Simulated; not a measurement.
Records of electronic-structure calculations.

### InH (model cell, started as NiAs type): phonons and vibrational spectra

The structure is hexagonal, space group P6_3/mmc (No. 194). The conventional cell has a = 3.326 Å, b = 3.326 Å, c = 6.241 Å, α = 90.00°, β = 90.00°, γ = 120.00°. Nearest to In lie 6 H at 2.47 Å. Nearest to H lie 6 In at 2.47 Å. Farther neighbours are not listed.

```
method                                                  : DFT PBEsol, scalar-relativistic, plane waves, PAW
program                                                 : unnamed code
settings of one run                                     : cutoff 420 eV, 12×12×6 k-mesh, 3×3×1 q-mesh, Methfessel-Paxton occupations, smearing width 0.15 eV
cost                                                    : 5 runs, 4.7 min in all on 4 threads of Arm Neoverse V1, shared host (the runs of this entry)
notes                                                   : The structure was built from a prototype and need not be the compound’s stable phase. The program’s warnings: vibrations at or below zero. The q mesh is too sparse to interpolate, so only the solved wavevectors are given. With no gap, or one that is small against the smearing, the frequencies hang on the k mesh and the smearing, most of all near Kohn anomalies. The starting cell was built on a prototype and not taken from a measurement, so the phase need not exist. These are harmonic frequencies at zero temperature: anharmonic shifts, linewidths and thermal expansion are left out.
space group after relaxation (within 0.01 Å)            : P6_3/mmc
volume per atom                                         : 14.9 Å³
electronic character                                    : no gap on this mesh
highest optical mode at the zone centre (no LO-TO term) : 132 cm⁻¹
lowest optical zone-centre mode                         : -557 cm⁻¹
lowest mode on the q mesh (acoustic modes at Γ apart)   : -685 cm⁻¹
imaginary modes on the 3×3×1 q mesh                     : yes
```

Modes are clearly imaginary (beyond 10i cm⁻¹) at 3 of the 3 irreducible wavevectors, most at q = (0, 0.333, 0) (684.6i cm⁻¹), so this structure is not a minimum of the energy. The optical modes at Γ span -557 to 132 cm⁻¹ (negative means imaginary).

[Logs are printed without paths, hosts, clocks, repeated set-up lines and the standing remarks that a program may print on its own settings, such as how far it seeks lower states.]

[Hosts, paths, dates, database ids (printed as entryN), source tags and the programs' standing remarks are cut or masked in the printed files.]
